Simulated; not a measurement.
# Phosphorene, 2 layers, S on P sites (48 atoms): cost and accuracy of settings, part 3 of 3

One fixed geometry of phosphorene, 2 layers, S on P sites (48 atoms) is solved on a ladder of settings. A setting counts as converged where the r.m.s. difference of forces stays under 1 % of the r.m.s. force.

Kohn-Sham DFT, PBE+D3(BJ), PAW (set soft_2), plane waves.

The cell: 41 P and 7 S. Beside vacuum, support functions can miss their usual error bounds without a warning.

So far. Step 7 (Another try, on a changed input): The change made on purpose: total_charge = -6. Step 8 (Changed: scf.occupations.method = "cold" and …): Forces differ from the reference by 67 meV/Å r.m.s., 11 % of their size, far over a tolerance of 1 %; the energy by +0.23 meV/atom.

## (10) The reference in detail

The comparisons rest on this run, so its electronic structure is set out here.

Length of the force by element:

```csv
element,coordination,atoms,mean length of the force (eV/Å),spread,least,most
P,all,41,0.772,0.322,0.197,1.71
S,all,7,1.44,1.34,0.312,3.58
```

Löwdin charges by element (they lack the spilled electrons, 0.087 e an atom on average):

```csv
element,coordination,atoms,mean charge (e),spread,least,most
P,all,41,0.0912,0.0341,0.0405,0.180
S,all,7,0.0637,0.0392,-0.0024,0.124
```

Charge against the make-up of the first shell:

```csv
S neighbours of P,atoms,mean charge (e)
0,23,0.066
1,17,0.12
2,1,0.18
```

By region:

```csv
region,atoms,mean length of the force (eV/Å)
layer 1,24,0.978
layer 2,24,0.761
```

States in the cell by windows of 1 eV, zero at the Fermi level; the larger projections on atomic orbitals stand beside the total:

```csv
from (eV),to (eV),total,P p,layer 2,layer 1,P s,S p
-14,-13,15.0,3.2,6.9,8.0,10.3,0.6
-13,-12,9.7,2.2,5.5,4.1,6.5,0.4
-12,-11,9.0,2.3,4.3,4.7,5.6,0.5
-11,-10,11.9,3.3,6.2,5.6,6.9,1.0
-10,-9,12.4,3.9,6.5,5.8,6.9,1.2
-9,-8,11.0,3.7,4.9,5.9,5.8,1.2
-8,-7,7.2,4.3,4.0,3.1,0.9,1.9
-7,-6,22.6,14.6,10.6,11.7,1.5,5.8
-6,-5,17.5,11.6,8.6,8.7,1.7,3.6
-5,-4,30.5,21.5,15.1,14.9,3.3,5.0
-4,-3,27.5,20.9,13.4,13.4,2.6,3.2
-3,-2,28.1,22.1,13.7,13.7,3.5,1.7
-2,-1,13.4,10.7,6.5,6.5,1.7,0.6
-1,0,8.3,4.9,3.5,4.1,0.7,1.7
0,1,27.2,15.8,12.5,11.4,3.7,3.8
1,2,35.5,24.3,15.0,16.0,2.8,3.6
```

Between -18 and -14 eV lie 23 more states.

The levels nearest the highest filled one (over half full), pooled over k-points and spins:

```csv
level less the highest filled one (eV),occupation
-0.251,2
-0.133,2
-0.0796,2.00
-0.0374,1.98
-0.0231,1.94
0,1.77
0.0786,0.312
0.175,0
0.177,0
0.216,0
0.242,0
0.32,0
```

Planar average of the electrostatic potential energy along the normal, with the Fermi level as zero, after a running mean with a triangular window 4 Å wide at its base:

```csv
height (Å),potential energy (eV)
0.0,4.28
0.6,4.28
1.2,4.29
1.6,4.29
2.2,4.28
2.8,4.23
3.3,3.97
3.9,2.87
4.5,0.55
4.9,-1.60
5.5,-4.44
6.1,-6.55
6.7,-7.42
7.3,-7.53
7.8,-7.05
8.3,-5.97
8.8,-3.75
9.4,-2.07
10.0,-1.89
10.6,-3.27
11.2,-5.51
11.6,-6.83
12.2,-7.57
12.8,-7.63
13.3,-7.09
13.9,-5.31
14.5,-2.54
14.9,-0.32
15.5,2.29
16.1,3.76
16.7,4.17
17.3,4.25
17.8,4.27
18.3,4.27
18.9,4.28
19.4,4.28
```

Electrostatic potential energy in the cb plane at fractional x = 0.001, with atoms of P and S within 0.2 Å of it. With pseudopotentials it is smooth inside the atoms' cores, unlike the true potential.

Values in eV, 13 rows by 16 columns, each cell a mean:
```
  6   0 -53 -28 -14  -5   5   3   2   4   5   6   6   6   6   6
  6   3 -18  -6   3   5   5 -12 -24   2   4   6   6   6   6   6
  6   5   2   3   4   5   5 -31 -51  -9 -17   3   6   6   6   6
  6   6   4   4   3   4   5 -10 -22 -21 -33  -1   6   6   6   6
  6   6   5   3  -9  -3   5   5   3  -9 -25   2   6   6   6   6
  6   5  -7  -4 -47 -27   5   5   4   3   1   5   6   6   6   6
  6  -1 -51 -21 -37 -19   5   4   3   4   4   6   6   6   6   6
  6   0 -45 -16  -1   2   5  -1  -3   4   5   6   6   6   6   6
  6   4  -4   1   4   5   5 -26 -38  -1  -1   5   6   6   6   6
  6   6   4   4   4   5   5 -29 -43 -19 -42   1   6   6   6   6
  6   6   5   4   0   2   5  -2  -6 -22 -51  -1   6   6   6   6
  6   6   2   0 -31 -17   5   5   4  -1  -9   3   6   6   6   6
  6   3 -30 -15 -49 -31   5   5   4   4   3   5   6   6   6   6
```
Columns run along c (16.0 Å, from fractional 0.17 to 0.99 of the cell; values clipped at the 3rd and 97th percentile), rows up along b (8.9 Å). Atoms in or near the plane, at fractional coordinates: P at (0.42, 0.04), P at (0.31, 0.96), P at (0.41, 0.54), P at (0.31, 0.46), P at (0.69, 0.21), P at (0.58, 0.29), S at (0.69, 0.71), P at (0.59, 0.80).

Valence density in the cb plane at fractional x = 0.001, with atoms of P and S within 0.2 Å of it. It is the smooth field of the valence electrons, not physical close to the nuclei.

Ten even steps from '0' (0.0 e/Å³) to '9' (1.1 e/Å³), each cell a mean:
```
00002630366666531000011100000000000000000000
00002442453333210000122210000000000000000000
00001345431111100001345421000000000000000000
00000123311000000002443542222100000000000000
00000011110000000013521454577520000000000000
00000000000000000013643567999941000000000000
00000000000011000002466557935951000000000000
00000000001122100001233225977841000000000000
00000000011344310000011113687520000000000000
00000122123444531000000001233210000000000000
00001355445521541000000000111100000000000000
00012664666633641000000000000000000000000000
00013631465556531000011000000000000000000000
00013532453333210000122110000000000000000000
00001355431111100001344311000000000000000000
00000133210000000012544532222100000000000000
00000011100000000014521554455420000000000000
00000000000000000014633666645631000000000000
00000000000011000012565556512541000000000000
00000000001122100001233334523531000000000000
00000000011344310000011112455420000000000000
00000122223544531000000001233210000000000000
00001355545621541000000000111100000000000000
00002564677733651000000000000000000000000000
```
Columns run along c (16.0 Å, from fractional 0.18 to 1.00 of the cell), rows up along b (8.9 Å). Atoms in or near the plane, at fractional coordinates: P at (0.42, 0.04), P at (0.31, 0.96), P at (0.41, 0.54), P at (0.31, 0.46), P at (0.69, 0.21), P at (0.58, 0.29), S at (0.69, 0.71), P at (0.59, 0.80).

Mean Löwdin charges: P +0.09, S +0.06 e (they miss 1.7 % of the electrons, so they add up to more than the cell's charge). Charges this small depend on the projection, at times even in sign. The charge on P changes by +0.054 e for each S neighbour that takes the place of another kind, on average. Within 0.4 eV of the Fermi level the largest share is P p (64 % of the projected weight). The potential stands 4.27 eV above the Fermi level over the upper face and 4.29 eV under the lower one, a reading of the work function, with no dipole correction.

## (11) Local order

Bonds and neighbours are counted at the geometry of the runs.

Normalised to the volume that the atoms fill. g(r), total and by pair (bins of 0.2 Å):

```csv
r (Å),total,P-P,P-S,S-S
2.10,0.65,0.53,1.03,0.00
2.30,3.67,3.73,3.58,2.90
2.50,0.00,0.00,0.00,0.00
2.70,0.00,0.00,0.00,0.00
2.90,0.00,0.00,0.00,0.00
3.10,0.00,0.00,0.00,0.00
3.30,1.42,1.38,1.65,0.00
3.50,3.29,3.33,3.11,3.54
3.70,0.53,0.51,0.64,0.00
3.90,0.52,0.51,0.48,0.95
4.10,1.06,1.08,0.73,4.34
4.30,0.44,0.47,0.39,0.00
4.50,0.64,0.58,0.86,0.00
4.70,0.00,0.00,0.00,0.00
4.90,0.00,0.00,0.00,0.00
5.10,0.20,0.19,0.27,0.00
5.30,1.18,1.12,1.40,0.52
5.50,1.00,0.94,1.25,0.00
5.70,1.31,1.31,1.40,0.00
5.90,1.08,1.07,1.09,1.23
6.10,0.64,0.66,0.56,0.77
6.30,0.34,0.32,0.40,0.37
6.50,0.58,0.58,0.60,0.35
6.70,0.43,0.42,0.44,0.66
6.90,0.14,0.14,0.13,0.29
7.10,0.92,0.95,0.80,1.41
7.30,0.94,0.89,1.11,0.54
7.50,0.42,0.44,0.33,1.02
```

Bonds by pair of elements; cutoffs follow the first minimum of g(r), held within bounds set by covalent radii, and pairs that aren't listed don't count as bonded:

```csv
pair A-B,cutoff (Å),bonds,mean length (Å),spread (Å),shortest (Å),B about A,A about B
P-P,2.61,52,2.26,0.051,2.17,2.54,2.54
P-S,2.59,19,2.25,0.042,2.19,0.463,2.71
S-S,2.56,1,2.23,0,2.23,0.286,0.286
```

How many atoms have how many bonded neighbours:

```csv
element,mean,3
P,3,41
S,3,7
```

By these cutoffs all P atoms have 3 and all S atoms have 3 bonded neighbours.

Local excerpt of 12 atoms (numbers count through the whole input) about S4, which bears the longest force; x, y, z are measured from there.

```csv
atom,x,y,z,distance (Å),bonds,Löwdin charge (e),Fx,Fy,Fz (eV/Å)
S4,0.00,0.00,0.00,0.00,3,0.04,-3.10,-1.70,0.55
P6,-1.62,1.52,0.07,2.22,3,0.15,-0.60,-0.52,-0.22
S14,1.59,1.55,0.08,2.23,3,0.00,2.96,1.75,0.71
P3,-0.01,-0.69,2.23,2.33,3,0.10,0.19,-0.60,-0.34
P2,-1.62,-2.92,0.15,3.34,3,0.10,-0.58,0.41,-0.39
P10,1.73,-2.92,0.11,3.40,3,0.06,-0.12,-0.27,0.06
P12,3.41,0.10,0.03,3.41,3,0.12,0.34,0.10,0.10
P20,-3.43,0.00,0.10,3.43,3,0.12,0.82,0.39,-0.13
P1,-1.68,-2.21,2.22,3.56,3,0.16,0.63,-0.38,0.65
P5,-1.76,2.23,2.21,3.60,3,0.05,1.06,-0.32,-0.10
P13,1.76,2.29,2.20,3.63,3,0.12,-0.23,-0.11,-0.23
P9,1.74,-2.28,2.25,3.64,3,0.07,-0.13,0.46,0.10
```

The column of bonds counts only the pairs P-P within 2.61 Å, P-S within 2.59 Å, S-S within 2.56 Å; other neighbours, such as metal atoms beside each other in a compound, aren't counted, and periodic images can show an atom twice.

## (12) Summary of results

```
free energy per atom                          : -777.0829 eV/atom
r.m.s. force component                        : 0.623 eV/Å
potential in mid-vacuum, over the Fermi level : 4.28 eV
wall time of the 7 DFT runs                   : 8.8 min
```

**Reading.** Tightening the reference moves its forces by 0.057 % with cutting off the images along the normal, within the tolerance. No finished run tests a higher cutoff or a denser k-mesh on its own, so convergence there is open, and in a cell without a clear gap sampling can be the largest error. Of the other numerical variants, support functions low (0.047 %) stays within 1 % of the reference; cutoff 300 eV (1.1 %) and scf.occupations.method = "cold" and scf.occupations.width = 0.2 (11 %) lie over 1 %. At 48 atoms the run with support functions low takes roughly 4.6 times the time of plane waves (whose run also made extra analyses, so the like-for-like ratio is larger), in 12 SCF cycles against 10. Differences between support functions and plane waves include what basis error the plane-wave run still has.

In the run with isolated slab (cell lengthened by the program): the potential stands 4.26 eV above the Fermi level over the upper face and 4.30 eV under the lower one, a reading of the work function. In the reference run: 3 levels are partly filled, by over 2 % (on the run's k-points): no clear gap opens at this level. Levels of broken or missing bonds inside a gap of the host would look the same. The potential stands 4.27 eV above the Fermi level over the upper face and 4.29 eV under the lower one, a reading of the work function, with no dipole correction. By these cutoffs all P atoms have 3 and all S atoms have 3 bonded neighbours.

Caveats: In the spin-polarised runs the search for a state of lower energy was switched off. The geometry was built by rule, was displaced at random and isn't relaxed at this level: its force components are 0.62 eV/Å r.m.s.

Measured cost of this study's runs, whether or not they are used above (P41S7, 48 atoms, k-mesh 1×2×1), all on 4 threads of AMD EPYC 7R43 (Zen 3), shared host:

| run | level | charge | cutoff | runs | wall time |
| --- | --- | --- | --- | --- | --- |
| SCF and DOS | PBE+D3(BJ) | 0 | 420 eV | 2 | 38 to 96 s each |
| SCF | PBE+D3(BJ), low-accuracy support functions | 0 | 420 eV | 1 | 2.9 min |
| SCF and DOS (altered settings) | PBE+D3(BJ) | 0 | 300 eV | 1 | 39 s |
| SCF and DOS | PBE+D3(BJ), spin-polarised | 0 | 420 eV | 1 | 74 s |
| SCF (altered settings) | PBE+D3(BJ) | -6 | 420 eV | 1 | 67 s |
| SCF and DOS (altered settings) | PBE+D3(BJ) | 0 | 420 eV | 1 | 35 s |

[Logs are printed without paths, hosts, clocks, repeated set-up lines and the standing remarks that a program may print on its own settings, such as how far it seeks lower states.]

[Hosts, paths, dates, database ids (printed as entryN), source tags and the programs' standing remarks are cut or masked in the printed files.]
